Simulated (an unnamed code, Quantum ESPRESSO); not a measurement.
# Work-function anisotropy of Ta, part 3 of 7

Which face of Ta holds its electrons most tightly, and does packing explain the order?

Quantum ESPRESSO 7.5; plane-wave DFT, PBE, GBRV ultrasoft pseudopotentials; geometry and cross-check by the unnamed code with PAW datasets.

So far. Step 2 (Relaxation with the unnamed code of (110)): The relaxation lowers the energy by 5 meV an atom. Held were the atoms numbered 3, 4 and 5; the forces quoted are those on the free ones.

### 6. Electrostatic potential of (110)

Contents of 110.lda.pot.in:

```
&inputpp
  prefix = '110.lda'
  outdir = './out'
  filplot = '110.lda.pot.dat'
  plot_num = 11
/
```

On the command line:

```console
OMP_NUM_THREADS=1 mpirun -n 4 pp.x -in 110.lda.pot.in > 110.lda.pot.out
```

Read from the output:

* work function of the upper face: 4.995 eV
* slope of the potential above: 8.32e-4 eV/Å
* upper vacuum line continued to the top atoms, over the Fermi level: 4.991 eV
* work function of the lower face: 4.995 eV
* slope of the potential below: -5.85e-4 eV/Å
* lower vacuum line continued to the bottom atoms, over the Fermi level: 4.992 eV

On (110) the work function under LDA lies +0.23 eV from PBE's.

### 7. Relaxation with the unnamed code of (100)

Level of this step: plane-wave DFT, PBE, unnamed-code PAW (unnamed code).

System of this step: Ta(100), 5 layers. The cell holds 5 atoms: 5 Ta. Its edges and angles: a = 3.310 Å, b = 3.310 Å, c = 22.620 Å, α = 90.0°, β = 90.0°, γ = 90.0°. It derives from Ta. Vacuum lies along c.

Contents of input.yaml:

```yaml
crystal:
  lattice:
    - [3.31, 0.0, 0.0]
    - [0.0, 3.31, 0.0]
    - [0.0, 0.0, 22.62]
  atoms:
    - { symbol: Ta, position: [0.0, 0.0, 0.3536693192] }
    - { symbol: Ta, position: [0.5, 0.5, 0.4268346596] }
    - { symbol: Ta, position: [0.0, 0.0, 0.5] }
    - { symbol: Ta, position: [0.5, 0.5, 0.5731653404] }
    - { symbol: Ta, position: [0.0, 0.0, 0.6463306808] }
kpoints:
  mp_grid: { grid: [8, 8, 1] }
hamiltonian:
  xc: pbe
scf:
  occupations: { method: fermi_dirac, width: 0.1 }
  convergence: { dr2_threshold: 1.0e-08 }
efield:
  axis: 3
  dipole_correction: true
  ramp_position: 0.97
  ramp_width: 0.04
relax:
  f_tol: 0.01
  constraints: [{ sites: [2] }]
output:
  write_potential: true
  write_density: true
  volumetric_format: npy
```

On the command line:

```console
dft run input.yaml --threads 4 --pin off --max-ram 8192MiB --backend cpu --events-out ev --progress --plain --runs-dir out
```

Numbers of over 12 decimals in the logs are rounded to 6 here.

The log of the run:

```text
[...]
Crystal: 5 atoms, lattice volume = 247.827 Å³
Basis set: ecut = 420 eV, 4915 PW (Γ), exchange–correlation on 48×48×320 points (8 copies of the dense FFT grid, shifted against one another)
Bands: 39, of which v1, the nominal top of the filled ones, is band 33 counted from 1 (32 counted from 0)
Symmetry: 8 space group operations
k-points: 15 of 64
[...]
SCF iter   1: F=—  HF=-49657.655322 eV  |F-HF|=—  |Δ(HF+E_count)|=         —  Δρ=8.04e-3  dr2=2.08e0  ethr=1.77e-3  p=-0.001 e·Å  D=-8.64e-4 V/Å  ΔV_dip=0.02 eV  dr2_dipole=5.26e-4  V_vac-E_F(+/−)=4.08/4.06 eV  ⟨swp⟩=8.0  Hψ=2800  notcnv=0
[...]
SCF iter   9: F=-49657.571974 eV  HF=-49657.571974 eV  |F-HF|=2.80e-9  |Δ(HF+E_count)|=   2.05e-8  Δρ=5.46e-7  dr2=3.99e-9  ethr=1.54e-11  p=0.000 e·Å  D=3.24e-6 V/Å  ΔV_dip=-0.00 eV  dr2_dipole=3.34e-12  V_vac-E_F(+/−)=3.96/3.96 eV  ⟨swp⟩=10.9  Hψ=4324  notcnv=0
SCF 1 converged in 9 iterations: F = -49657.571974 eV  dr2 = 3.99e-9
[...]
relax step   1: F+E_penalty+E_count = -49657.57197404 eV  Δ(F+E_penalty+E_count) = +0.000e0 eV  max|allowed force component| = 1.409e0 eV/Å  Δτ_max = 0.0000 Å  (9 SCF iters, accepted)
[...]
SCF iter   1: F=—  HF=-49658.337058 eV  |F-HF|=—  |Δ(HF+E_count)|=         —  Δρ=2.44e-2  dr2=7.94e0  ethr=3.10e-3  p=0.000 e·Å  D=3.30e-6 V/Å  ΔV_dip=-0.00 eV  dr2_dipole=1.78e-9  V_vac-E_F(+/−)=4.22/4.22 eV  ⟨swp⟩=8.2  Hψ=2095  notcnv=0
[...]
SCF iter   9: F=-49657.601361 eV  HF=-49657.601361 eV  |F-HF|=1.62e-9  |Δ(HF+E_count)|=   7.66e-8  Δρ=1.14e-6  dr2=4.65e-9  ethr=1.54e-11  p=0.000 e·Å  D=2.37e-6 V/Å  ΔV_dip=-0.00 eV  dr2_dipole=2.85e-11  V_vac-E_F(+/−)=3.67/3.67 eV  ⟨swp⟩=11.5  Hψ=4591  notcnv=0
SCF 2 converged in 9 iterations: F = -49657.601361 eV  dr2 = 4.65e-9
[...]
relax step   2: F+E_penalty+E_count = -49657.60136075 eV  Δ(F+E_penalty+E_count) = -2.939e-2 eV  max|allowed force component| = 2.133e0 eV/Å  Δτ_max = 0.1948 Å  (9 SCF iters, accepted)
SCF iter   1: F=—  HF=-49658.325586 eV  |F-HF|=—  |Δ(HF+E_count)|=         —  Δρ=1.84e-2  dr2=7.72e0  ethr=3.10e-3  p=-0.000 e·Å  D=-2.42e-6 V/Å  ΔV_dip=0.00 eV  dr2_dipole=1.76e-8  V_vac-E_F(+/−)=3.56/3.56 eV  ⟨swp⟩=6.7  Hψ=1631  notcnv=1
[...]
SCF iter  10: F=-49657.880353 eV  HF=-49657.880353 eV  |F-HF|=2.18e-11  |Δ(HF+E_count)|=   1.24e-9  Δρ=3.52e-7  dr2=4.19e-10  ethr=1.54e-11  p=-0.000 e·Å  D=-1.66e-7 V/Å  ΔV_dip=0.00 eV  dr2_dipole=1.55e-11  V_vac-E_F(+/−)=3.78/3.78 eV  ⟨swp⟩=10.1  Hψ=4012  notcnv=0
SCF 3 converged in 10 iterations: F = -49657.880353 eV  dr2 = 4.19e-10
[...]
relax step   3: F+E_penalty+E_count = -49657.88035314 eV  Δ(F+E_penalty+E_count) = -2.790e-1 eV  max|allowed force component| = 3.359e-1 eV/Å  Δτ_max = 0.1535 Å  (10 SCF iters, accepted)
[...]
relax step   4: F+E_penalty+E_count = -49657.88814255 eV  Δ(F+E_penalty+E_count) = -7.789e-3 eV  max|allowed force component| = 8.459e-2 eV/Å  Δτ_max = 0.0391 Å  (8 SCF iters, accepted)
SCF iter   1: F=—  HF=-49657.891390 eV  |F-HF|=—  |Δ(HF+E_count)|=         —  Δρ=1.44e-3  dr2=4.83e-2  ethr=1.30e-3  p=0.000 e·Å  D=2.22e-7 V/Å  ΔV_dip=-0.00 eV  dr2_dipole=2.17e-10  V_vac-E_F(+/−)=3.79/3.79 eV  ⟨swp⟩=2.2  Hψ=884  notcnv=0
[...]
SCF iter   7: F=-49657.889704 eV  HF=-49657.889704 eV  |F-HF|=3.70e-9  |Δ(HF+E_count)|=   1.56e-8  Δρ=9.65e-7  dr2=8.58e-9  ethr=1.54e-11  p=0.000 e·Å  D=1.04e-7 V/Å  ΔV_dip=-0.00 eV  dr2_dipole=1.86e-13  V_vac-E_F(+/−)=3.77/3.77 eV  ⟨swp⟩=9.3  Hψ=4644  notcnv=0
SCF 5 converged in 7 iterations: F = -49657.889704 eV  dr2 = 8.58e-9
relax step   5: F+E_penalty+E_count = -49657.88970449 eV  Δ(F+E_penalty+E_count) = -1.562e-3 eV  max|allowed force component| = 6.726e-3 eV/Å  Δτ_max = 0.0155 Å  (7 SCF iters, accepted)
NSCF: frozen V_eff on 15 k-points
[...]
SCF converged after 7 iterations
Free energy (F): -49657.889704 eV
[...]
Internal energy: -49657.735747 eV  (E = F + TS)
E sigma→0 (E₀):  -49657.812726 eV
Entropy (-TS):   -0.153957 eV (-30.791 meV/atom)
Fermi energy:    4.610752 eV
Dipole field:    D = -0.000000 V/Å  (p = -0.000001 e·Å, saw-weighted, corrected)
Work function:   Φ+ = 3.7692 eV   Φ− = 3.7692 eV
[...]
--- Forces (eV/Å), atoms counted from 1 ---
  atom   1  Ta    -0.00000000     0.00000000     0.00672142
  atom   2  Ta     0.00000000     0.00000000    -0.00238123
  atom   3  Ta    -0.00000000     0.00000000     0.00001114
  atom   4  Ta    -0.00000000     0.00000000     0.00237504
  atom   5  Ta     0.00000000     0.00000000    -0.00672589
  max |Σ_I F_I| component: 4.85e-7 eV/Å
--- Band table (eV; the first three rows and the last of 15) ---
  k-point 0: bands = [... 29 lower, 4.6884, 5.0805, 5.1619, 5.1619, 5.3457, 5.3457, 5.5806, 5.7254, ... 2 higher]
  k-point 1: bands = [... 29 lower, 4.4182, 4.6114, 4.6677, 5.0048, 5.0851, 5.4217, 5.5897, 5.8018, ... 2 higher]
  k-point 2: bands = [... 29 lower, 3.8845, 4.0262, 4.3940, 4.4385, 4.9697, 5.2199, 6.0270, 6.2820, ... 2 higher]
  k-point 14: bands = [... 29 lower, 3.5332, 3.5332, 4.4465, 4.4465, 6.5879, 6.5879, 7.0276, 7.0276, ... 2 higher]
--- Relaxed structure (5 steps of the walk, 5 accepted, 0 SCFs on fresh bases) ---
  F+E_penalty+E_count = -49657.88970449 eV   max|allowed force component| = 6.726e-3 eV/Å
  atoms:
    - { symbol: Ta, position: [0, 0.0, 0.361373] }
    - { symbol: Ta, position: [0.5, 0.5, 0.425150] }
    - { symbol: Ta, position: [0.0, 0.0, 0.5] }
    - { symbol: Ta, position: [0.5, 0.5, 0.574851] }
    - { symbol: Ta, position: [0, 0.0, 0.638627] }
```

Wall time 12 s (4 threads); peak memory 0.56 GiB.

The steps of the relaxation:

```csv
step,energy less that of the first step (eV),largest force component (eV/Å)
1,0.0000,1.4087
2,-0.0294,2.1332
3,-0.3084,0.3359
4,-0.3162,0.0846
5,-0.3177,0.0067
```

Forces are held to the 8 operations that the run works with; a distortion that breaks them can't arise in this run.

The atoms that moved most (Å):

```
atom     dx     dy      dz  length
 Ta1  0.000  0.000   0.174   0.174
 Ta5  0.000  0.000  -0.174   0.174
 Ta4  0.000  0.000   0.038   0.038
 Ta2  0.000  0.000  -0.038   0.038
```

The relaxed structure:

```xyz
5
Lattice="3.3100 0.0000 0.0000 0.0000 3.3100 0.0000 0.0000 0.0000 22.6200" Properties=species:S:1:pos:R:3
Ta    0.0000    0.0000    8.1743
Ta    1.6550    1.6550    9.6169
Ta    0.0000    0.0000   11.3100
Ta    1.6550    1.6550   13.0031
Ta    0.0000    0.0000   14.4457
```

The relaxation lowers the energy by 64 meV an atom. Held were the atoms numbered 3; the forces quoted are those on the free ones.

This step gave:

```
free energy                     : -49657.8897 eV
energy at zero smearing         : -49657.8127 eV
smearing term TS                : 0.1540 eV
Fermi energy                    : 4.611 eV
symmetry operations             : 8
work function of the upper face : 3.769 eV
work function of the lower face : 3.769 eV
dipole along the normal         : -5.71e-7 e·Å
```

(Part 3 of 7 ends here.)

[Logs are printed without paths, hosts, clocks, repeated set-up lines and the standing remarks that a program may print on its own settings, such as how far it seeks lower states.]

[Hosts, paths, dates, database ids (printed as entryN), source tags and the programs' standing remarks are cut or masked in the printed files.]

[Maps of the electrostatic potential energy from the unnamed code leave out the sawtooth potential of an applied field or a dipole correction, so their vacuum need not be flat; planar profiles and work functions include it.]
